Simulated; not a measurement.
# PbC (model cell, started as NiAs type): phonon inputs changed, part 2 of 2

Aim: a phonon run on PbC (model cell, started as NiAs type) at the usual settings, then tests of other inputs against it.

DFT PBEsol, scalar-relativistic, plane waves, PAW.

So far. Step 2 (Modes at Γ): Before it was imposed, the acoustic sum rule was missed by 2.2e-5 eV/Å². Small misses are needed for a sound result but don't prove that mesh and cutoff are converged. The lowest optical mode is real, 28.2 cm⁻¹. Step 3 (Response at finite wavevector): Symmetry leaves 3 wavevectors to solve. The lowest mode among them, the acoustic zeros apart, lies at q = (0.333, 0.333, 0) and is real, 19.6 cm⁻¹.

The structure was built from a prototype and need not be the compound's stable phase.

## Step 5: Test: Fermi-Dirac smearing 0.25 eV

The change under test: Fermi-Dirac smearing 0.25 eV. Smearing changes how the states near the Fermi level or the gap screen a displacement. Against the base run the input also has a 2×2×1 q mesh.

Input file input.yaml:

```yaml
crystal:
  lattice:
    - [3.4934074506, 0.0, 0.0]
    - [-1.7467037253, 3.025379598, 0.0]
    - [0.0, 0.0, 6.2396144633]
  atoms:
    - { symbol: Pb, position: [0.0, 0.0, 0.0] }
    - { symbol: Pb, position: [0.0, 0.0, 0.5] }
    - { symbol: C, position: [0.3333333333, 0.6666666667, 0.25] }
    - { symbol: C, position: [0.6666666667, 0.3333333333, 0.75] }
kpoints:
  mp_grid: { grid: [12, 12, 6] }
hamiltonian:
  xc: pbesol
scf:
  occupations: { method: fermi_dirac, width: 0.25 }
output:
  eigenvalues: true
phonons:
  method: dfpt
  qmesh: [2, 2, 1]
  temperatures: { t_max: 1000, t_step: 50 }
  qpath:
    path:
      - [[0.0, 0.0, 0.0], [0.5, 0.0, 0.0], [0.33333333, 0.33333333, 0.0], [0.0, 0.0, 0.0], [0.0, 0.0, 0.5], [0.5, 0.0, 0.5], [0.33333333, 0.33333333, 0.5], [0.0, 0.0, 0.5]]
      - [[0.5, 0.0, 0.5], [0.5, 0.0, 0.0]]
      - [[0.33333333, 0.33333333, 0.5], [0.33333333, 0.33333333, 0.0]]
    npoints: 10
```

On the command line:

```sh
$ dft run input.yaml --threads 4 --pin off --max-ram 7168MiB --backend cpu --events-out ev --progress --plain --runs-dir out
```

Numbers of over 12 decimals in the logs are rounded to 6 here.

The log of the run:

```text
band count auto-derived: 23 (N_el = 36.0; filled up to band 18; 22 by the electrons, moments and atoms)
Engine: dft, aarch64-unknown-linux-gnu
Pseudopotentials: kind: paw
Pseudopotential: Pb, paw, valence charge 14, recommended cutoff 420 eV (normal), Pb.paw
Pseudopotential: C, paw, valence charge 4, recommended cutoff 420 eV (normal), C.paw
Functional definition: PBEsol
  exchange = pbesol_x
  correlation = pbesol_c
Crystal: 4 atoms, lattice volume = 65.946 Å³
Basis set: ecut = 420 eV, 1287 PW (Γ), exchange–correlation on 48×48×96 points (8 copies of the dense FFT grid, shifted against one another)
Bands: 23, of which v1, the nominal top of the filled ones, is band 18 counted from 1 (17 counted from 0)
Symmetry: 24 space group operations
k-points: 76 of 864
Non-local potential: Pb, projectors of the file, l = 0: 2, l = 1: 2, l = 2: 2, l = 3: 2
Non-local potential: C, projectors of the file, l = 0: 2, l = 1: 2, l = 2: 1
PAW form: soft (Blöchl's): semilocal exchange-correlation on the pseudo side does not see the compensation charge
PAW frozen core: Pb, regenerated for the run's functional, and the local potential with it (the file was generated under x = pbe(κ = 0.804, μ = 0.219515), c = pbe(β = 0.066725))
PAW frozen core: C, regenerated for the run's functional, and the local potential with it (the file was generated under x = pbe(κ = 0.804, μ = 0.219515), c = pbe(β = 0.066725))
PAW one-centre angular grid: Pb, 590 points (default); XC on 64 Gauss nodes
PAW one-centre angular grid: C, 110 points (default); XC on 64 Gauss nodes
Initial density: superposition of atomic densities (neutral atoms: chi_scale 0, normalization atom), corrected by the library's trained network
Initial wavefunctions: pseudopotential atomic-orbital guess
Functional: x = pbesol(κ = 0.804, μ = 0.123457), c = pbesol(β = 0.046)
SCF iter   1: F=—  HF=-23995.792260 eV  |F-HF|=—  |Δ(HF+E_count)|=         —  Δρ=1.18e-2  dr2=1.33e-1  ethr=1.77e-3  ⟨swp⟩=5.8  Hψ=8259  notcnv=0
preconditioner: auto → Kerker (q_TF=auto, 2.466 Å⁻¹)  [metal: Δε(μ)=0.031 eV  Ē_g=15.175 eV  σ=0.250 eV  W_gap=0.03  n_scr=22 (ndim 8)  ℏωp=27.4 eV  f_vac=0.000  D(μ)=1.98/eV (n_scr^D=22)]
SCF iter   2: F=—  HF=-23995.764249 eV  |F-HF|=—  |Δ(HF+E_count)|=   2.80e-2  Δρ=5.91e-3  dr2=3.44e-2  ethr=3.68e-4  ⟨swp⟩=1.0  Hψ=2356  notcnv=0
SCF iter   3: F=—  HF=-23995.755152 eV  |F-HF|=—  |Δ(HF+E_count)|=   9.10e-3  Δρ=6.97e-4  dr2=3.01e-4  ethr=9.56e-5  ⟨swp⟩=2.0  Hψ=2191  notcnv=0
SCF iter   4: F=—  HF=-23995.755177 eV  |F-HF|=—  |Δ(HF+E_count)|=   2.52e-5  Δρ=1.69e-4  dr2=2.46e-5  ethr=8.35e-7  ⟨swp⟩=2.0  Hψ=2344  notcnv=0
SCF iter   5: F=—  HF=-23995.755185 eV  |F-HF|=—  |Δ(HF+E_count)|=   7.07e-6  Δρ=5.70e-5  dr2=3.26e-6  ethr=6.84e-8  ⟨swp⟩=1.8  Hψ=2112  notcnv=0
SCF iter   6: F=—  HF=-23995.755183 eV  |F-HF|=—  |Δ(HF+E_count)|=   2.00e-6  Δρ=1.07e-5  dr2=1.07e-7  ethr=9.06e-9  ⟨swp⟩=2.6  Hψ=2399  notcnv=0
SCF iter   7: F=—  HF=-23995.755183 eV  |F-HF|=—  |Δ(HF+E_count)|=   1.90e-9  Δρ=2.74e-6  dr2=2.96e-9  ethr=2.98e-10  ⟨swp⟩=2.8  Hψ=3290  notcnv=0
SCF iter   8: F=—  HF=-23995.755183 eV  |F-HF|=—  |Δ(HF+E_count)|=  3.38e-10  Δρ=4.66e-7  dr2=1.23e-10  ethr=8.23e-12  ⟨swp⟩=2.1  Hψ=3072  notcnv=0
SCF iter   9: F=—  HF=-23995.755183 eV  |F-HF|=—  |Δ(HF+E_count)|=  4.73e-11  Δρ=1.40e-7  dr2=1.20e-11  ethr=1.00e-12  ⟨swp⟩=8.6  Hψ=10604  notcnv=0
SCF iter  10: F=-23995.755183 eV  HF=-23995.755183 eV  |F-HF|=7.28e-12  |Δ(HF+E_count)|=  3.64e-12  Δρ=2.44e-8  dr2=4.72e-13  ethr=1.00e-12  ⟨swp⟩=5.9  Hψ=7530  notcnv=0
SCF 1 converged in 10 iterations: F = -23995.755183 eV  dr2 = 4.72e-13
[...]
phonons: the bands overlap, so this run is a metal and interpolates without the dipole-dipole term. If the crystal is really an insulator or semiconductor, its LO-TO splitting is missing
NSCF: frozen V_eff on 76 k-points
NSCF: frozen V_eff on 242 k-points
DFPT response loops at q = (0, 0, 0) (fractional): preconditioner auto → Kerker (q_TF=auto, 2.466 Å⁻¹) (partly filled bands, converged f_vac=0.000); β = 1.00, the filter's whole step (`scf.mixing.beta` (0.50) is not read by the response loops under this deck's `scf.mixing.preconditioner`; to damp them name `kerker` or `kerker_dos`, under which they read `scf.mixing.beta`, and type it under 1.00, their step now; both keys bind the ground state too); Broyden in place of MSR1
NSCF: frozen V_eff on 484 k-points
DFPT response loops at q = (0, -0.5, 0) (fractional): mixed as the last ones told, above
```

Elapsed: 60 s, on 4 threads of Arm Neoverse V2, shared host; peak memory 1.2 GiB.

The run was cut off at the time limit after its SCF cycle had converged; no result of it is taken.

The program's message: “Warning: RAYON”

## Step 6: Test: first element's mass doubled

The change under test: first element's mass doubled. Force constants stay, and frequencies scale with the masses. Against the base run the input also has a 2×2×1 q mesh.

Edit input.yaml of step 5 so:

```diff
@@ -15,3 +15,3 @@
 scf:
-  occupations: { method: fermi_dirac, width: 0.25 }
+  occupations: { method: methfessel_paxton, width: 0.15 }
 output:
@@ -28 +28,2 @@
     npoints: 10
+  masses: [{ species: Pb, mass: 414.4 }]
```

The log of the run:

```text
Engine: dft, aarch64-unknown-linux-gnu
Pseudopotentials: kind: paw
Pseudopotential: Pb, paw, valence charge 14, recommended cutoff 420 eV (normal), Pb.paw
Pseudopotential: C, paw, valence charge 4, recommended cutoff 420 eV (normal), C.paw
Functional definition: PBEsol
  exchange = pbesol_x
  correlation = pbesol_c
Crystal: 4 atoms, lattice volume = 65.946 Å³
Basis set: ecut = 420 eV, 1287 PW (Γ), exchange–correlation on 48×48×96 points (8 copies of the dense FFT grid, shifted against one another)
Bands: 22, of which v1, the nominal top of the filled ones, is band 18 counted from 1 (17 counted from 0)
Symmetry: 24 space group operations
k-points: 76 of 864
Non-local potential: Pb, projectors of the file, l = 0: 2, l = 1: 2, l = 2: 2, l = 3: 2
Non-local potential: C, projectors of the file, l = 0: 2, l = 1: 2, l = 2: 1
PAW form: soft (Blöchl's): semilocal exchange-correlation on the pseudo side does not see the compensation charge
PAW frozen core: Pb, regenerated for the run's functional, and the local potential with it (the file was generated under x = pbe(κ = 0.804, μ = 0.219515), c = pbe(β = 0.066725))
PAW frozen core: C, regenerated for the run's functional, and the local potential with it (the file was generated under x = pbe(κ = 0.804, μ = 0.219515), c = pbe(β = 0.066725))
PAW one-centre angular grid: Pb, 590 points (default); XC on 64 Gauss nodes
PAW one-centre angular grid: C, 110 points (default); XC on 64 Gauss nodes
Initial density: superposition of atomic densities (neutral atoms: chi_scale 0, normalization atom), corrected by the library's trained network
Initial wavefunctions: pseudopotential atomic-orbital guess
Functional: x = pbesol(κ = 0.804, μ = 0.123457), c = pbesol(β = 0.046)
SCF iter   1: F=—  HF=-23995.582484 eV  |F-HF|=—  |Δ(HF+E_count)|=         —  Δρ=1.22e-2  dr2=1.38e-1  ethr=1.77e-3  ⟨swp⟩=5.6  Hψ=8037  notcnv=0
preconditioner: auto → Kerker (q_TF=auto, 2.466 Å⁻¹)  [metal: Δε(μ)=0.031 eV  Ē_g=14.572 eV  σ=0.150 eV  W_gap=0.17  n_scr=22 (ndim 8)  ℏωp=27.4 eV  f_vac=0.000  D(μ)=2.33/eV (n_scr^D=22)]
SCF iter   2: F=—  HF=-23995.552458 eV  |F-HF|=—  |Δ(HF+E_count)|=   3.00e-2  S|Δr|=    0.00e0  Δρ=5.73e-3  dr2=3.20e-2  ethr=3.84e-4  ⟨swp⟩=1.1  Hψ=2287  notcnv=0
SCF iter   3: F=—  HF=-23995.543945 eV  |F-HF|=—  |Δ(HF+E_count)|=   8.51e-3  S|Δr|=    0.00e0  Δρ=7.75e-4  dr2=3.80e-4  ethr=8.90e-5  ⟨swp⟩=2.0  Hψ=2107  notcnv=0
SCF iter   4: F=—  HF=-23995.543983 eV  |F-HF|=—  |Δ(HF+E_count)|=   3.77e-5  S|Δr|=    0.00e0  Δρ=1.75e-4  dr2=2.65e-5  ethr=1.06e-6  ⟨swp⟩=2.0  Hψ=2183  notcnv=0
SCF iter   5: F=—  HF=-23995.543988 eV  |F-HF|=—  |Δ(HF+E_count)|=   5.20e-6  S|Δr|=    0.00e0  Δρ=6.00e-5  dr2=3.29e-6  ethr=7.36e-8  ⟨swp⟩=2.1  Hψ=1991  notcnv=0
SCF iter   6: F=—  HF=-23995.543989 eV  |F-HF|=—  |Δ(HF+E_count)|=   1.39e-6  S|Δr|=    0.00e0  Δρ=1.01e-5  dr2=8.89e-8  ethr=9.14e-9  ⟨swp⟩=2.2  Hψ=2118  notcnv=0
SCF iter   7: F=—  HF=-23995.543989 eV  |F-HF|=—  |Δ(HF+E_count)|=   4.24e-9  S|Δr|=    0.00e0  Δρ=2.10e-6  dr2=2.48e-9  ethr=2.47e-10  ⟨swp⟩=2.6  Hψ=2817  notcnv=0
SCF iter   8: F=—  HF=-23995.543989 eV  |F-HF|=—  |Δ(HF+E_count)|=  7.13e-10  S|Δr|=    0.00e0  Δρ=3.60e-7  dr2=6.55e-11  ethr=6.88e-12  ⟨swp⟩=2.4  Hψ=2509  notcnv=0
SCF iter   9: F=-23995.543989 eV  HF=-23995.543989 eV  |F-HF|=7.28e-12  |Δ(HF+E_count)|=  2.91e-11  S|Δr|=    0.00e0  Δρ=6.29e-8  dr2=2.48e-12  ethr=1.00e-12  ⟨swp⟩=8.1  Hψ=9903  notcnv=0
SCF 1 converged in 9 iterations: F = -23995.543989 eV  dr2 = 2.48e-12
[...]
phonons: the bands overlap, so this run is a metal and interpolates without the dipole-dipole term. If the crystal is really an insulator or semiconductor, its LO-TO splitting is missing
NSCF: frozen V_eff on 76 k-points
NSCF: frozen V_eff on 242 k-points
DFPT response loops at q = (0, 0, 0) (fractional): preconditioner auto → Kerker (q_TF=auto, 2.466 Å⁻¹) (partly filled bands, converged f_vac=0.000); β = 1.00, the filter's whole step (`scf.mixing.beta` (0.50) is not read by the response loops under this deck's `scf.mixing.preconditioner`; to damp them name `kerker` or `kerker_dos`, under which they read `scf.mixing.beta`, and type it under 1.00, their step now; both keys bind the ground state too); Broyden in place of MSR1
NSCF: frozen V_eff on 484 k-points
DFPT response loops at q = (0, -0.5, 0) (fractional): mixed as the last ones told, above
```

Wall time 60 s (4 threads); peak memory 1.1 GiB.

The run was cut off at the time limit after its SCF cycle had converged; no result of it is taken.

The program's message: “Warning: RAYON”

## Step 7: Outcome

* highest optical mode at the zone centre (no LO-TO term), base: 258 cm⁻¹
* lowest optical zone-centre mode, base: 28.2 cm⁻¹

**Reading.** With finite displacements in the unit cell alone the run was refused at the start: finite displacements without a supercell. With Fermi-Dirac smearing 0.25 eV the run was stopped at its time limit after 60 s, which says nothing on the setting. With first element's mass doubled the run was stopped at its time limit after 60 s, which says nothing on the setting. The q mesh is too sparse to interpolate, so only the solved wavevectors are given. With no gap, or one that is small against the smearing, the frequencies hang on the k mesh and the smearing, most of all near Kohn anomalies. Spin-orbit coupling is left out, which can matter for the heavy elements here. The starting cell was built on a prototype and not taken from a measurement, so the phase need not exist. These are harmonic frequencies at zero temperature: anharmonic shifts, linewidths and thermal expansion are left out.

[Logs are printed without paths, hosts, clocks, repeated set-up lines and the standing remarks that a program may print on its own settings, such as how far it seeks lower states.]

[Hosts, paths, dates, database ids (printed as entryN), source tags and the programs' standing remarks are cut or masked in the printed files.]
